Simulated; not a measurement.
## What other settings do to the phonons of (MgO)1(TiC)3 [001] superlattice, started as rocksalt type

Aim: a phonon run on (MgO)1(TiC)3 [001] superlattice, started as rocksalt type at the usual settings, then tests of other inputs against it.

Calculated with an electronic-structure code; DFT PBE, scalar-relativistic, plane waves, PAW.

Report form: the programs' logs are mostly left out.

The structure was built from a prototype and need not be the compound's stable phase.

**1. The starting structure**

Symmetry: P4/mmm, No. 123, tetragonal system. The conventional cell has a = 3.038 Å, b = 3.038 Å, c = 8.860 Å, α = 90.00°, β = 90.00°, γ = 90.00°. C has 5 Ti at 2.15 to 2.17 Å and 1 Mg at 2.26 Å nearest. C has 6 Ti at 2.15 to 2.16 Å nearest. Nearest to Mg lie 4 O at 2.15 Å and 2 C at 2.26 Å. O has 4 Mg at 2.15 Å and 2 Ti at 2.27 Å nearest. Ti has 5 C at 2.15 to 2.16 Å and 1 O at 2.27 Å nearest. Ti has 6 C at 2.15 to 2.17 Å nearest. Farther neighbours and most contacts between anions are not listed.

**2. Zone-centre response**

The cell comes from relaxations at this level that are not shown. The zone centre is the only wavevector solved here; it holds the modes that light can see, as far as symmetry allows. No field response is asked, since the mesh shows no gap.

input.yaml reads:

```yaml
crystal:
  lattice:
    - [2.1481861133, 2.1481861133, 0.0]
    - [-2.1481861133, 2.1481861133, 0.0]
    - [0.0, 0.0, 8.8595034525]
  atoms:
    - { symbol: C, position: [0.0, 0.0, 0.2551637862] }
    - { symbol: C, position: [0.5, 0.5, 0.5] }
    - { symbol: C, position: [0.0, 0.0, 0.7448362138] }
    - { symbol: Mg, position: [0.0, 0.0, 0.0] }
    - { symbol: O, position: [0.5, 0.5, 0.0] }
    - { symbol: Ti, position: [0.5, 0.5, 0.2563173464] }
    - { symbol: Ti, position: [0.0, 0.0, 0.5] }
    - { symbol: Ti, position: [0.5, 0.5, 0.7436826536] }
kpoints:
  mp_grid: { grid: [12, 12, 4] }
hamiltonian:
  xc: pbe
scf:
  occupations: { method: methfessel_paxton, width: 0.15 }
output:
  eigenvalues: true
phonons:
  method: dfpt
```

On the command line:

```
$ dft run input.yaml --threads 8 --pin off --max-ram 14336MiB --backend cpu --events-out ev --progress --plain --runs-dir out
```

Run time: 51 s. Hardware: 8 threads of Intel Xeon Platinum 8488C (Sapphire Rapids), shared host; peak memory 1.9 GiB; 5.8 min of CPU time.

This run has no spin polarisation, although Ti can carry a moment.

Numbers from this step:

| Property | Result |
| --- | --- |
| volume per atom | 10.22 Å³ |
| gap on the k-mesh | 0 eV |
| sum-rule residual before enforcement | 6.83e-4 eV/Å² |
| point group | 4/mmm |
| highest optical mode at the zone centre (no LO-TO term) | 646.7 cm⁻¹ |
| lowest optical zone-centre mode | 190.5 cm⁻¹ |

Patterns of degenerate modes are one choice out of their space. Modes at Γ, with each element's share of the kinetic energy:

| mode | frequency (cm⁻¹) | symmetry | C % | Mg % | O % | Ti % |
| --- | --- | --- | --- | --- | --- | --- |
| 1 | 0.0 | acoustic | 16 | 11 | 7 | 65 |
| 2 | 0.0 | acoustic | 16 | 11 | 7 | 65 |
| 3 | 0.0 | acoustic | 16 | 11 | 7 | 65 |
| 4 | 190.5 | Eg | 12 | 0 | 0 | 88 |
| 5 | 190.5 | Eg | 12 | 0 | 0 | 88 |
| 6 | 191.9 | Eu | 2 | 56 | 15 | 27 |
| 7 | 191.9 | Eu | 2 | 56 | 15 | 27 |
| 8 | 216.4 | A2u | 4 | 10 | 60 | 26 |
| 9 | 256.9 | A1g | 9 | 0 | 0 | 91 |
| 10 | 259.9 | Eu | 2 | 12 | 0 | 86 |
| 11 | 259.9 | Eu | 2 | 12 | 0 | 86 |
| 12 | 317.6 | A2u | 4 | 13 | 0 | 83 |
| 13 | 372.3 | Eu | 2 | 22 | 72 | 4 |
| 14 | 372.3 | Eu | 2 | 22 | 72 | 4 |
| 15 | 388.6 | A2u | 4 | 64 | 17 | 15 |
| 16 | 480.8 | Eu | 84 | 0 | 5 | 11 |
| 17 | 480.8 | Eu | 84 | 0 | 5 | 11 |
| 18 | 500.1 | Eg | 88 | 0 | 0 | 12 |
| 19 | 500.1 | Eg | 88 | 0 | 0 | 12 |
| 20 | 522.6 | Eu | 93 | 0 | 0 | 7 |
| 21 | 522.6 | Eu | 93 | 0 | 0 | 7 |
| 22 | 590.7 | A2u | 85 | 1 | 10 | 4 |
| 23 | 622.5 | A2u | 87 | 1 | 5 | 7 |
| 24 | 646.7 | A1g | 91 | 0 | 0 | 9 |

Displacements in mode 5 (190.5 cm⁻¹), the largest set to 1:
```
C1  -0.75  0.03  0.00
C2   0.00  0.00  0.00
C3   0.75 -0.03  0.00
Mg4  0.00  0.00  0.00
O5   0.00  0.00  0.00
Ti6 -1.00  0.04  0.00
Ti7  0.00  0.00  0.00
Ti8  1.00 -0.04  0.00
```

Displacements in mode 18 (500.1 cm⁻¹), the largest set to 1:
```
C1  -0.50  1.00  0.00
C2   0.00  0.00  0.00
C3   0.50 -1.00  0.00
Mg4  0.00  0.00  0.00
O5   0.00  0.00  0.00
Ti6  0.09 -0.19  0.00
Ti7  0.00  0.00  0.00
Ti8 -0.09  0.19  0.00
```

Before it was imposed, the acoustic sum rule was missed by 6.8e-4 eV/Å². Small misses are needed for a sound result but don't prove that mesh and cutoff are converged. The lowest optical mode is real, 190 cm⁻¹.

**3. Test: Anderson mixing at beta 1.5**

The change under test: Anderson mixing at beta 1.5. Strong mixing can keep the SCF from settling. Against the base run the input also has a cap on SCF iterations.

input.yaml: that of step 2 with these lines changed.

```diff
@@ -20,2 +20,4 @@
   occupations: { method: methfessel_paxton, width: 0.15 }
+  max_iter: 100
+  mixing: { algorithm: anderson, beta: 1.5, ndim: 1, preconditioner: none }
 output:
```

Wall time 1.1 s (8 threads); peak memory 0.04 GiB.

The program refused the input before any cycle.

The program's message: “Error: invalid value for `scf.mixing.beta`: must be finite and in (0, 1]; got 1.5”

The fault put into the input: mixing far too strong.

**4. Test: a typed displacement of 0.002 Å**

The change under test: a typed displacement of 0.002 Å. A short step drowns in force noise and a long one picks up anharmonic terms. Against the base run the input also has finite displacements, to which this key belongs, in place of linear response, in the unit cell.

input.yaml: that of step 3 with these lines changed.

```diff
@@ -20,4 +20,2 @@
   occupations: { method: methfessel_paxton, width: 0.15 }
-  max_iter: 100
-  mixing: { algorithm: anderson, beta: 1.5, ndim: 1, preconditioner: none }
 output:
@@ -25,2 +23,4 @@
 phonons:
-  method: dfpt
+  method: fd
+  supercell: [1, 1, 1]
+  amplitude: 0.002
```

The job ended after 34 s (8 threads; peak memory 0.9 GiB).

This step gave:

| Quantity | Value |
| --- | --- |
| sum-rule residual before enforcement | 0.001208 eV/Å² |

Patterns of degenerate modes are one choice out of their space. The modes at Γ (shares of kinetic energy by element, %):

| mode | frequency (cm⁻¹) | symmetry | C % | Mg % | O % | Ti % |
| --- | --- | --- | --- | --- | --- | --- |
| 1 | 0.0 | acoustic | 16 | 11 | 7 | 65 |
| 2 | 0.0 | acoustic | 16 | 11 | 7 | 65 |
| 3 | 0.0 | acoustic | 16 | 11 | 7 | 65 |
| 4 | 190.5 | Eg | 12 | 0 | 0 | 88 |
| 5 | 190.5 | Eg | 12 | 0 | 0 | 88 |
| 6 | 191.9 | Eu | 2 | 56 | 15 | 27 |
| 7 | 191.9 | Eu | 2 | 56 | 15 | 27 |
| 8 | 216.4 | A2u | 4 | 10 | 60 | 26 |
| 9 | 256.9 | A1g | 9 | 0 | 0 | 91 |
| 10 | 259.9 | Eu | 2 | 12 | 0 | 86 |
| 11 | 259.9 | Eu | 2 | 12 | 0 | 86 |
| 12 | 317.6 | A2u | 4 | 14 | 0 | 83 |
| 13 | 372.3 | Eu | 2 | 22 | 72 | 4 |
| 14 | 372.3 | Eu | 2 | 22 | 72 | 4 |
| 15 | 388.6 | A2u | 4 | 64 | 17 | 15 |
| 16 | 480.8 | Eu | 84 | 0 | 5 | 11 |
| 17 | 480.8 | Eu | 84 | 0 | 5 | 11 |
| 18 | 500.1 | Eg | 88 | 0 | 0 | 12 |
| 19 | 500.1 | Eg | 88 | 0 | 0 | 12 |
| 20 | 522.6 | Eu | 93 | 0 | 0 | 7 |
| 21 | 522.6 | Eu | 93 | 0 | 0 | 7 |
| 22 | 590.7 | A2u | 85 | 1 | 10 | 4 |
| 23 | 622.5 | A2u | 87 | 1 | 5 | 7 |
| 24 | 646.7 | A1g | 91 | 0 | 0 | 9 |

With finite displacements and a typed displacement of 0.002 Å in place of linear response, the modes at Γ move by less than 0.1 cm⁻¹.

**5. What came out**

```yaml
highest_optical_mode_at_the_zone_centre_no_lo_to_term_base: 647 cm⁻¹
lowest_optical_zone_centre_mode_base: 190 cm⁻¹
highest_optical_mode_at_the_zone_centre_no_lo_to_term_a_typed_displacement_of_0p002_a: 647 cm⁻¹
lowest_optical_zone_centre_mode_a_typed_displacement_of_0p002_a: 190 cm⁻¹
```

In words: With Anderson mixing at beta 1.5 the run was refused at the start: mixing far too strong. With finite displacements and a typed displacement of 0.002 Å in place of linear response, the modes at Γ move by less than 0.1 cm⁻¹. With no gap, or one that is small against the smearing, the frequencies hang on the k mesh and the smearing, most of all near Kohn anomalies. The starting cell was built on a prototype and not taken from a measurement, so the phase need not exist. These are harmonic frequencies at zero temperature: anharmonic shifts, linewidths and thermal expansion are left out.

[Logs are printed without paths, hosts, clocks, repeated set-up lines and the standing remarks that a program may print on its own settings, such as how far it seeks lower states.]

[Hosts, paths, dates, database ids (printed as entryN), source tags and the programs' standing remarks are cut or masked in the printed files.]
